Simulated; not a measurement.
**RbAlTl2H6: complex band structure**

Aim: relax a made-up compound, RbAlTl2H6, and see how good a tunnel barrier it would be. It is built by putting Tl for K, Rb for Na in the K2NaAlH6 structure of space group Fm-3m, with the volume rescaled by atomic radii. The parent structure comes from the Materials Project.

Main program and level: unnamed code; r2SCAN DFT, plane waves, PAW files, in the first sound run; inputs show where later runs differ.

This is a report of a sequence of runs, with most program output left out.

The structure was built from a prototype and need not be the compound's stable phase.

## 1. Starting point

It takes space group Fm-3m (No. 225, cubic). Conventional cell: a = 7.650 Å, b = 7.650 Å, c = 7.650 Å, α = 90.00°, β = 90.00°, γ = 90.00°. Nearest to Tl lie 12 H at 2.71 Å. Nearest to Rb lie 6 H at 2.15 Å. Nearest to Al lie 6 H at 1.68 Å. Nearest to H lie 1 Al at 1.68 Å and 1 Rb at 2.15 Å. It derives from K2NaAlH6. Tl for K, Rb for Na in the K2NaAlH6 structure of space group Fm-3m. Farther neighbours are not listed.

## 2. Cell and atoms at rest

The substituted atoms don't fit the parent's cell, so cell and atoms relax together. A small smearing keeps the run stable in case the gap closes on the way.

input.yaml reads:

```yaml
crystal:
  lattice:
    - [0.0, 3.8251400822, 3.8251400822]
    - [3.8251400822, 0.0, 3.8251400822]
    - [3.8251400822, 3.8251400822, 0.0]
  atoms:
    - { symbol: Tl, position: [0.25, 0.25, 0.25] }
    - { symbol: Tl, position: [0.75, 0.75, 0.75] }
    - { symbol: Rb, position: [0.5, 0.5, 0.5] }
    - { symbol: Al, position: [0.0, 0.0, 0.0] }
    - { symbol: H, position: [0.21952502, 0.78047498, 0.21952502] }
    - { symbol: H, position: [0.21952502, 0.78047498, 0.78047498] }
    - { symbol: H, position: [0.78047498, 0.21952502, 0.78047498] }
    - { symbol: H, position: [0.78047498, 0.21952502, 0.21952502] }
    - { symbol: H, position: [0.78047498, 0.78047498, 0.21952502] }
    - { symbol: H, position: [0.21952502, 0.21952502, 0.78047498] }
kpoints:
  mp_grid: { grid: [6, 6, 6] }
scf:
  occupations: { method: gaussian, width: 0.03 }
hamiltonian:
  xc: r2scan
output:
  forces: true
  stress: true
relax:
  f_tol: 0.02
  max_steps: 60
  cell: {}
```

Started as:

```console
$ dft run input.yaml --threads 2 --pin off --max-ram 4096MiB --backend cpu --events-out ev --progress --plain --runs-dir out
```

Elapsed: 16 s, on 2 threads of AMD EPYC 9R45, shared host; peak memory 0.93 GiB; 30 s of CPU time.

The steps of the relaxation:

| step | energy less that of the first step (eV) | largest force component (eV/Å) | pressure (GPa) | volume (Å³) |
| --- | --- | --- | --- | --- |
| 1 | 0.0000 | 0.8204 | 20.27 | 111.94 |
| 2 | -1.7301 | 0.0707 | 9.48 | 129.20 |
| 3 | -2.3879 | 0.0313 | 3.06 | 146.88 |
| 4 | -2.4971 | 0.0246 | 0.67 | 156.69 |
| 5 | -2.5037 | 0.0646 | 0.00 | 161.17 |
| 6 | -2.5052 | 0.0024 | -0.01 | 160.59 |
| 7* | -2.5297 | 0.0018 | 0.11 | 160.59 |
| 8 | -2.5299 | 0.0005 | 0.01 | 161.22 |
| 9* | -2.5300 | 0.0005 | 0.01 | 161.22 |

Relaxation steps marked * repeat the geometry before them on a plane-wave basis chosen anew for their cell, so energy and pressure can jump there.

The run keeps the 48 symmetry operations that it works with, so distortions that break them were not tested.

| cell as run | before | after | change |
| --- | --- | --- | --- |
| a (Å) | 5.410 | 6.109 | +12.9 % |
| b (Å) | 5.410 | 6.109 | +12.9 % |
| c (Å) | 5.410 | 6.109 | +12.9 % |
| volume (Å³/atom) | 11.19 | 16.12 | +44.0 % |

The atoms that moved most (Å, as changes of fractional coordinates times the final cell):

| atom | dx | dy | dz | length |
| --- | --- | --- | --- | --- |
| H8 | -0.147 | 0.000 | 0.000 | 0.147 |
| H7 | 0.000 | 0.147 | 0.000 | 0.147 |
| H6 | 0.147 | 0.000 | 0.000 | 0.147 |
| H5 | 0.000 | -0.147 | 0.000 | 0.147 |
| H9 | 0.000 | 0.000 | 0.147 | 0.147 |
| H10 | 0.000 | 0.000 | -0.147 | 0.147 |

This step gave:

```yaml
free_energy: -26830.3753 eV
fermi_energy: 4.550 eV
pressure: 0.007951 GPa
```

The largest force component on a free atom ends at 4.5e-4 eV/Å.

## 3. The bulk crystal and its band edges

The energy window and the wavevectors of the next steps follow from the band edges, so these are searched first, off the mesh as well.

input.yaml reads:

```yaml
crystal:
  lattice:
    - [0.0, 4.3198371991, 4.3198371991]
    - [4.3198371991, 0.0, 4.3198371991]
    - [4.3198371991, 4.3198371991, 0.0]
  atoms:
    - { symbol: Tl, position: [0.25, 0.25, 0.25] }
    - { symbol: Tl, position: [0.75, 0.75, 0.75] }
    - { symbol: Rb, position: [0.5, 0.5, 0.5] }
    - { symbol: Al, position: [0.0, 0.0, 0.0] }
    - { symbol: H, position: [0.202473678, 0.797526322, 0.202473678] }
    - { symbol: H, position: [0.202473678, 0.797526322, 0.797526322] }
    - { symbol: H, position: [0.797526322, 0.202473678, 0.797526322] }
    - { symbol: H, position: [0.797526322, 0.202473678, 0.202473678] }
    - { symbol: H, position: [0.797526322, 0.797526322, 0.202473678] }
    - { symbol: H, position: [0.202473678, 0.202473678, 0.797526322] }
kpoints:
  mp_grid: { grid: [6, 6, 6] }
  band_path: { path: [VBM, CBM], npoints: 30 }
scf:
  occupations: { method: fixed }
hamiltonian:
  xc: r2scan
output:
  eigenvalues: true
  write_potential: true
  write_density: true
  volumetric_format: npy
  elf: true
```

Run time: 6.4 s. Hardware: 2 threads; peak memory 0.81 GiB; 12 s of CPU time.

This step gave:

```yaml
fermi_energy: 3.840 eV
gap_on_the_k_mesh: 1.419 eV
gap_on_path: 1.401 eV, by band count; negative where bands overlap
direct_gap_on_path: 1.704 eV
edge_places_on_path: 0, 0.5142 1/A along the path
```

Electronic bands along the path, in eV, zero at the Fermi level (highest filled level under fixed occupations); v1 is the highest filled band, c1 the lowest empty one:

| point | v4 | v3 | v2 | v1 | c1 | c2 | c3 | c4 |
| --- | --- | --- | --- | --- | --- | --- | --- | --- |
| VBM | -1.92 | -1.79 | -0.32 | 0.02 | 2.50 | 3.06 | 3.95 | 4.38 |
| halfway | -2.05 | -1.73 | -0.26 | -0.11 | 1.70 | 2.02 | 2.46 | 3.89 |
| CBM | -1.95 | -1.95 | -0.28 | -0.28 | 1.42 | 1.42 | 1.42 | 4.42 |

ELF in the ac plane of the cell as run, not the conventional one, at fractional y = 0.202, with atoms of H within 0.2 Å of it. It is the smooth field of the valence electrons, not physical close to the nuclei.

Ten even steps from '0' (0.19 × 1e-1) to '9' (9.98 × 1e-1), each cell a mean:
```
47863001002786421
59998400005999852
49999830004999984
27999950001699996
23899961000179998
20379961000016997
00013530000001452
01110000000000000
12332100000000000
23443321000110001
23322332003665300
23310133105999840
02320023203999983
01332124311799996
20133334310389998
20012333210037997
22200222100222454
```
Columns run along a (6.1 Å), rows up along c (6.1 Å). Atoms in or near the plane, at fractional coordinates: H at (0.80, 0.80), H at (0.80, 0.20), H at (0.20, 0.80).

Electrostatic potential energy in the ac plane of the cell as run, not the conventional one, at fractional y = 0.202, with atoms of H within 0.2 Å of it. With pseudopotentials it is smooth inside the atoms' cores, unlike the true potential.

Values in eV, 9 rows by 16 columns, each cell a mean:
```
  3   6   6   7   8   8   7   7   7   8   8   7   5   4   1  -1
  4   5  -9 -27  -4   8   8   7   7   8   8   3 -22 -19   3   4
  8   8   7   0   1   7   8   7   6   6   7   7   4  -2   5   8
  8   7   7   8   8   8   8   7   6   5   5   6   7   8   8   8
  5   2  -2  -2   2   5   7   7   7   7   6   6   7   7   7   7
  3  -7 -29 -35 -31 -17  -1   5   7   8   8   8   8   8   8   7
  6  -1 -25 -39 -39 -39 -26  -3   5   8   8   3 -13  -5   8   8
  8   6   1 -14 -28 -33 -27  -8   3   7   8   7  -7 -17   2   8
  7   8   8   6   3   0  -1   2   5   7   8   8   6   4   3   5
```
Columns run along a (6.1 Å; values clipped at the 3rd and 97th percentile), rows up along c (6.1 Å). Atoms in or near the plane, at fractional coordinates: H at (0.80, 0.80), H at (0.80, 0.20), H at (0.20, 0.80).

Valence density in the ac plane of the cell as run, not the conventional one, at fractional y = 0.202, with atoms of H within 0.2 Å of it. It is the smooth field of the valence electrons, not physical close to the nuclei.

Values in e/Å³, 9 rows by 16 columns, each cell a mean:
```
0.2 0.3 0.3 0.2 0.1 0.1 0.0 0.0 0.0 0.1 0.1 0.3 0.3 0.3 0.2 0.2
0.2 0.3 0.8 1.2 0.6 0.2 0.1 0.0 0.0 0.0 0.1 0.4 1.0 1.1 0.4 0.2
0.1 0.1 0.2 0.5 0.4 0.2 0.1 0.1 0.1 0.1 0.1 0.1 0.3 0.5 0.4 0.2
0.1 0.1 0.1 0.1 0.1 0.1 0.1 0.0 0.1 0.1 0.1 0.1 0.1 0.1 0.1 0.1
0.1 0.2 0.4 0.4 0.2 0.1 0.0 0.0 0.0 0.0 0.1 0.1 0.0 0.0 0.0 0.1
0.2 0.6 1.7 2.8 2.4 1.1 0.3 0.1 0.0 0.1 0.1 0.1 0.1 0.1 0.0 0.1
0.1 0.4 1.5 4.1 6.0 4.2 1.6 0.4 0.1 0.1 0.2 0.4 0.8 0.6 0.2 0.1
0.1 0.1 0.3 0.9 2.1 2.5 1.6 0.6 0.2 0.1 0.1 0.2 0.7 1.0 0.5 0.2
0.1 0.1 0.1 0.1 0.2 0.3 0.3 0.2 0.1 0.1 0.1 0.1 0.2 0.3 0.3 0.2
```
Columns run along a (6.1 Å), rows up along c (6.1 Å). Atoms in or near the plane, at fractional coordinates: H at (0.80, 0.80), H at (0.80, 0.20), H at (0.20, 0.80).

The searched edges give 1.40 eV, against 1.42 eV on the mesh.

## 4. Decaying states in the gap, plane (001), k-mesh 6×6×6

This step: r2SCAN DFT, plane waves, PAW files; complex bands by layer matching along the plane's normal.

The same crystal is laid in a cell whose first two vectors span the (001) plane (indices of the standard conventional cell, whose axes can be ordered otherwise than in the bulk input). At fixed energy and wavevector in the plane the solver finds all kz, real and complex. A few wavevectors are listed, (0, 0) and (-0.25, -0.25) in units of the plane's reciprocal vectors; the slowest state needn't be among them.

input.yaml reads:

```yaml
crystal:
  lattice:
    - [6.109172354, 0.0, 0.0]
    - [0.0, 6.109172354, 0.0]
    - [3.054586177, 3.054586177, 4.319837199]
  atoms:
    - { symbol: Tl, position: [0.25, 0.75, 0.5] }
    - { symbol: Tl, position: [0.75, 0.25, 0.5] }
    - { symbol: Rb, position: [0.5, 0.5, 0.0] }
    - { symbol: Al, position: [0.0, 0.0, 0.0] }
    - { symbol: H, position: [0.202473678, 0.202473678, 0.0] }
    - { symbol: H, position: [0.797526322, 0.202473678, 0.0] }
    - { symbol: H, position: [0.797526322, 0.797526322, 0.0] }
    - { symbol: H, position: [0.202473678, 0.797526322, 0.0] }
    - { symbol: H, position: [0.202473678, 0.202473678, 0.595052644] }
    - { symbol: H, position: [0.797526322, 0.797526322, 0.404947356] }
kpoints:
  mp_grid: { grid: [6, 6, 6] }
scf:
  occupations: { method: fixed }
hamiltonian:
  xc: r2scan
output:
  eigenvalues: true
  transmission:
    leads: [[0, 0]]
    kpoints: [[0.0, 0.0], [-0.25, -0.25]]
    e_range: [-1.0, 2.4]
    de: 0.06
```

Wall time 62 s (2 threads); peak memory 1.6 GiB; 99 s of CPU time.

Numbers from this step:

| Quantity | Value |
| --- | --- |
| level to which the leads are filled | 0.7096 eV from the Fermi level |
| decay constant at the filling level, zone centre | 0.2319 Å⁻¹ |
| decay constant at the filling level, slowest listed point | 0.2319 Å⁻¹ |

K parallel (0, 0); values up to 1.5 1/Å, a degenerate pair printed once or twice; energies at which all values exceed this have no row. Im kz of the slowest decaying states against energy, zero at the highest filled level on the SCF mesh:

| energy (eV) | decay 1 (Å⁻¹) | decay 2 (Å⁻¹) | decay 3 (Å⁻¹) | decay 4 (Å⁻¹) |
| --- | --- | --- | --- | --- |
| -1.00 | 6.5e-4 | 0.244 | 0.340 | 0.376 |
| -0.82 | 0.226 | 0.347 | 0.367 | 0.789 |
| -0.64 | 0.166 | 0.201 | 0.348 | 0.357 |
| -0.52 | 0.176 | 0.208 | 0.348 | 0.350 |
| -0.34 | 0.100 | 0.251 | 0.327 | 0.337 |
| -0.16 | 0.0750 | 0.214 | 0.281 | 0.323 |
| 0.02 | 0.159 | 0.304 | 0.308 | 0.325 |
| 0.20 | 0.199 | 0.290 | 0.311 | 0.321 |
| 0.32 | 0.217 | 0.277 | 0.300 | 0.330 |
| 0.50 | 0.237 | 0.256 | 0.280 | 0.341 |
| 0.68 | 0.232 | 0.253 | 0.256 | 0.349 |
| 0.86 | 0.203 | 0.227 | 0.264 | 0.355 |
| 1.04 | 0.169 | 0.190 | 0.273 | 0.358 |
| 1.16 | 0.140 | 0.159 | 0.278 | 0.359 |
| 1.34 | 0.0782 | 0.0894 | 0.283 | 0.360 |
| 1.52 | 0.286 | 0.358 | 0.808 | 0.927 |
| 1.70 | 0.287 | 0.356 | 0.812 | 0.914 |
| 1.88 | 0.287 | 0.351 | 0.815 | 0.900 |
| 2.00 | 0.286 | 0.347 | 0.816 | 0.891 |
| 2.18 | 0.284 | 0.340 | 0.815 | 0.876 |
| 2.36 | 0.280 | 0.332 | 0.814 | 0.861 |

K parallel (0, 0). The Re kz of states that move upwards by energy, zero at the highest filled level on the SCF mesh:

| energy (eV) | channel 1 (Å⁻¹) | channel 2 (Å⁻¹) | channel 3 (Å⁻¹) |
| --- | --- | --- | --- |
| -1.00 | - | - | - |
| -0.88 | - | - | - |
| -0.76 | -0.535 | - | - |
| -0.64 | -0.480 | - | - |
| -0.52 | -0.431 | - | - |
| -0.40 | -0.379 | - | - |
| -0.28 | -0.316 | 0.0330 | 0.106 |
| -0.16 | - | - | - |
| -0.10 | - | - | - |
| 0.02 | - | - | - |
| 0.14 | - | - | - |
| 0.26 | - | - | - |
| 0.38 | - | - | - |
| 0.50 | - | - | - |
| 0.62 | - | - | - |
| 0.74 | - | - | - |
| 0.86 | - | - | - |
| 0.98 | - | - | - |
| 1.10 | - | - | - |
| 1.22 | - | - | - |
| 1.34 | - | - | - |
| 1.46 | 0.0565 | 0.0650 | 0.0650 |
| 1.52 | 0.0890 | 0.103 | 0.103 |
| 1.64 | 0.132 | 0.153 | 0.153 |
| 1.76 | 0.165 | 0.192 | 0.192 |
| 1.88 | 0.193 | 0.226 | 0.226 |
| 2.00 | 0.218 | 0.256 | 0.256 |
| 2.12 | 0.240 | 0.284 | 0.284 |
| 2.24 | 0.261 | 0.311 | 0.311 |
| 2.36 | 0.281 | 0.336 | 0.336 |

K parallel (-0.25, -0.25); values up to 1.5 1/Å, a degenerate pair printed once or twice; energies at which all values exceed this have no row. Im kz of the slowest decaying states against energy, zero at the highest filled level on the SCF mesh:

| energy (eV) | decay 1 (Å⁻¹) | decay 2 (Å⁻¹) | decay 3 (Å⁻¹) | decay 4 (Å⁻¹) |
| --- | --- | --- | --- | --- |
| -1.00 | 0.145 | 0.237 | 0.421 | 0.547 |
| -0.82 | 0.117 | 0.204 | 0.349 | 0.423 |
| -0.64 | 0.171 | 0.359 | 0.433 | 0.524 |
| -0.52 | 0.139 | 0.328 | 0.433 | 0.498 |
| -0.34 | 0.217 | 0.431 | 0.453 | 1.07 |
| -0.16 | 0.214 | 0.232 | 0.382 | 0.426 |
| 0.02 | 0.0217 | 0.283 | 0.343 | 0.419 |
| 0.20 | 0.175 | 0.304 | 0.402 | 0.410 |
| 0.32 | 0.209 | 0.313 | 0.403 | 0.420 |
| 0.50 | 0.243 | 0.320 | 0.391 | 0.437 |
| 0.68 | 0.266 | 0.323 | 0.377 | 0.446 |
| 0.86 | 0.282 | 0.322 | 0.361 | 0.451 |
| 1.04 | 0.294 | 0.317 | 0.342 | 0.452 |
| 1.16 | 0.299 | 0.312 | 0.328 | 0.451 |
| 1.34 | 0.302 | 0.305 | 0.305 | 0.449 |
| 1.52 | 0.278 | 0.287 | 0.308 | 0.443 |
| 1.70 | 0.247 | 0.269 | 0.309 | 0.436 |
| 1.88 | 0.209 | 0.246 | 0.307 | 0.427 |
| 2.00 | 0.177 | 0.226 | 0.305 | 0.420 |
| 2.18 | 0.111 | 0.188 | 0.300 | 0.407 |
| 2.36 | 0.129 | 0.292 | 0.392 | 0.780 |

At the listed wavevectors the last open channel is at -0.04 eV and the next at +1.46 eV on the grid. At +0.68 eV, the grid energy nearest the filling level (the middle of the gap on the SCF mesh), the slowest state at the listed wavevectors decays with κ = 0.232 Å⁻¹, its amplitude falling by e over 4.3 Å. Through 1 nm of this crystal that state's transmission falls by exp(−2 × 0.232 Å⁻¹ × 10 Å) = 0.0097.

## 5. Complex bands, plane (110), k-mesh 8×8×8

The same for the (110) plane, at (0, 0) and (-0.25, -0.5), to see how the decay depends on direction.

input.yaml reads:

```yaml
crystal:
  lattice:
    - [6.109172354, 0.0, 0.0]
    - [0.0, 8.639674398, 0.0]
    - [3.054586177, 4.319837199, 3.054586177]
  atoms:
    - { symbol: Tl, position: [0.5, 0.75, 0.0] }
    - { symbol: Tl, position: [0.5, 0.25, 0.0] }
    - { symbol: Rb, position: [0.0, 0.5, 0.0] }
    - { symbol: Al, position: [0.0, 0.0, 0.0] }
    - { symbol: H, position: [0.0, 0.797526322, 0.404947356] }
    - { symbol: H, position: [0.404947356, 0.202473678, 0.595052644] }
    - { symbol: H, position: [0.0, 0.202473678, 0.595052644] }
    - { symbol: H, position: [0.595052644, 0.797526322, 0.404947356] }
    - { symbol: H, position: [0.0, 0.797526322, 0.0] }
    - { symbol: H, position: [0.0, 0.202473678, 0.0] }
kpoints:
  mp_grid: { grid: [8, 8, 8] }
scf:
  occupations: { method: fixed }
hamiltonian:
  xc: r2scan
output:
  eigenvalues: true
  transmission:
    leads: [[0, 0]]
    kpoints: [[0.0, 0.0], [-0.25, -0.5]]
    e_range: [-1.0, 2.4]
    de: 0.06
```

Elapsed: 2 min, on 2 threads; peak memory 2.3 GiB.

Numbers from this step:

```yaml
fermi_energy: 3.858 eV
gap_on_the_k_mesh: 1.401 eV
level_to_which_the_leads_are_filled: 0.7004 eV from the Fermi level
decay_constant_at_the_filling_level_zone_centre: 0.1860 Å⁻¹
decay_constant_at_the_filling_level_slowest_listed_point: 0.186 Å⁻¹
```

K parallel (0, 0); values up to 1.5 1/Å, a degenerate pair printed once or twice; energies at which all values exceed this have no row. The Im kz of the slowest decaying states by energy, zero at the highest filled level on the SCF mesh:

| energy (eV) | decay 1 (Å⁻¹) | decay 2 (Å⁻¹) | decay 3 (Å⁻¹) | decay 4 (Å⁻¹) |
| --- | --- | --- | --- | --- |
| -1.00 | 0.259 | 0.291 | 0.298 | 0.337 |
| -0.88 | 0.261 | 0.283 | 0.302 | 0.317 |
| -0.76 | 0.0928 | 0.261 | 0.268 | 0.296 |
| -0.58 | 0.176 | 0.231 | 0.259 | 0.259 |
| -0.46 | 0.187 | 0.209 | 0.220 | 0.256 |
| -0.34 | 0.0979 | 0.135 | 0.197 | 0.235 |
| -0.22 | 0.0953 | 0.160 | 0.219 | 0.250 |
| -0.04 | 0.242 | 0.260 | 0.267 | 0.280 |
| 0.02 | 0.0968 | 0.238 | 0.278 | 0.278 |
| 0.08 | 0.187 | 0.235 | 0.288 | 0.293 |
| 0.20 | 0.228 | 0.280 | 0.303 | 0.304 |
| 0.32 | 0.219 | 0.313 | 0.315 | 0.339 |
| 0.50 | 0.204 | 0.325 | 0.325 | 0.329 |
| 0.62 | 0.192 | 0.294 | 0.330 | 0.335 |
| 0.74 | 0.179 | 0.266 | 0.335 | 0.340 |
| 0.86 | 0.164 | 0.237 | 0.339 | 0.343 |
| 1.04 | 0.136 | 0.192 | 0.287 | 0.343 |
| 1.16 | 0.112 | 0.157 | 0.235 | 0.345 |
| 1.28 | 0.0804 | 0.111 | 0.167 | 0.345 |
| 1.40 | 0.00574 | 0.00802 | 0.0123 | 0.344 |
| 1.58 | 0.340 | 0.345 | 0.397 | 0.582 |
| 1.70 | 0.336 | 0.343 | 0.394 | 0.593 |
| 1.82 | 0.331 | 0.341 | 0.390 | 0.603 |
| 1.94 | 0.325 | 0.338 | 0.385 | 0.611 |
| 2.12 | 0.314 | 0.333 | 0.376 | 0.596 |
| 2.24 | 0.305 | 0.329 | 0.369 | 0.578 |
| 2.36 | 0.295 | 0.324 | 0.361 | 0.560 |

K parallel (0, 0). Re kz of states that move upwards against energy, zero at the highest filled level on the SCF mesh:

| energy (eV) | channel 1 (Å⁻¹) | channel 2 (Å⁻¹) | channel 3 (Å⁻¹) |
| --- | --- | --- | --- |
| -1.00 | -0.944 | 0.862 | - |
| -0.88 | -0.882 | 0.936 | - |
| -0.76 | -0.830 | - | - |
| -0.64 | -0.777 | - | - |
| -0.52 | -0.717 | - | - |
| -0.40 | -0.627 | - | - |
| -0.28 | -0.299 | 0.0823 | 0.153 |
| -0.16 | -0.869 | 0.228 | - |
| -0.10 | -0.764 | 0.294 | - |
| 0.02 | - | - | - |
| 0.14 | - | - | - |
| 0.26 | - | - | - |
| 0.38 | - | - | - |
| 0.50 | - | - | - |
| 0.62 | - | - | - |
| 0.74 | - | - | - |
| 0.86 | - | - | - |
| 0.98 | - | - | - |
| 1.10 | - | - | - |
| 1.22 | - | - | - |
| 1.34 | - | - | - |
| 1.46 | 0.0573 | 0.0782 | 0.118 |
| 1.52 | 0.0816 | 0.111 | 0.167 |
| 1.64 | 0.117 | 0.158 | 0.237 |
| 1.76 | 0.144 | 0.195 | 0.291 |
| 1.88 | 0.168 | 0.227 | 0.337 |
| 2.00 | 0.190 | 0.256 | 0.378 |
| 2.12 | 0.209 | 0.283 | 0.415 |
| 2.24 | 0.228 | 0.309 | 0.450 |
| 2.36 | 0.246 | 0.335 | 0.482 |

K parallel (-0.25, -0.5); values up to 1.5 1/Å, a degenerate pair printed once or twice; energies at which all values exceed this have no row. Table of Im kz of the slowest decaying states by energy, zero at the highest filled level on the SCF mesh:

| energy (eV) | decay 1 (Å⁻¹) | decay 2 (Å⁻¹) | decay 3 (Å⁻¹) | decay 4 (Å⁻¹) |
| --- | --- | --- | --- | --- |
| -1.000 | 0.241 | 0.281 | 0.488 | 0.792 |
| -0.820 | 0.261 | 0.281 | 0.451 | 0.768 |
| -0.580 | 0.249 | 0.282 | 0.400 | 0.737 |
| -0.400 | 0.160 | 0.301 | 0.360 | 0.712 |
| -0.220 | 0.177 | 0.328 | 0.338 | 0.686 |
| 0.020 | 0.0861 | 0.364 | 0.418 | 0.651 |
| 0.200 | 0.221 | 0.384 | 0.509 | 0.624 |
| 0.380 | 0.268 | 0.398 | 0.596 | 0.638 |
| 0.620 | 0.296 | 0.415 | 0.558 | 0.661 |
| 0.800 | 0.304 | 0.431 | 0.523 | 0.679 |
| 0.980 | 0.305 | 0.467 | 0.699 | 0.867 |
| 1.220 | 0.298 | 0.450 | 0.756 | 0.763 |
| 1.400 | 0.288 | 0.433 | 0.630 | 0.840 |
| 1.580 | 0.272 | 0.413 | 0.584 | 0.893 |
| 1.820 | 0.239 | 0.386 | 0.548 | 0.837 |
| 2.000 | 0.203 | 0.367 | 0.527 | 0.798 |
| 2.180 | 0.151 | 0.346 | 0.508 | 0.764 |

At the listed wavevectors the last open channel is at -0.04 eV and the next at +1.46 eV on the grid. At +0.68 eV, the grid energy nearest the filling level (the middle of the gap on the SCF mesh), the slowest state at the listed wavevectors decays with κ = 0.186 Å⁻¹, its amplitude falling by e over 5.4 Å; the first such run, plane (001), gave 0.232 Å⁻¹.

(Part 1 of 2 ends here.)

[Logs are printed without paths, hosts, clocks, repeated set-up lines and the standing remarks that a program may print on its own settings, such as how far it seeks lower states.]

[Hosts, paths, dates, database ids (printed as entryN), source tags and the programs' standing remarks are cut or masked in the printed files.]
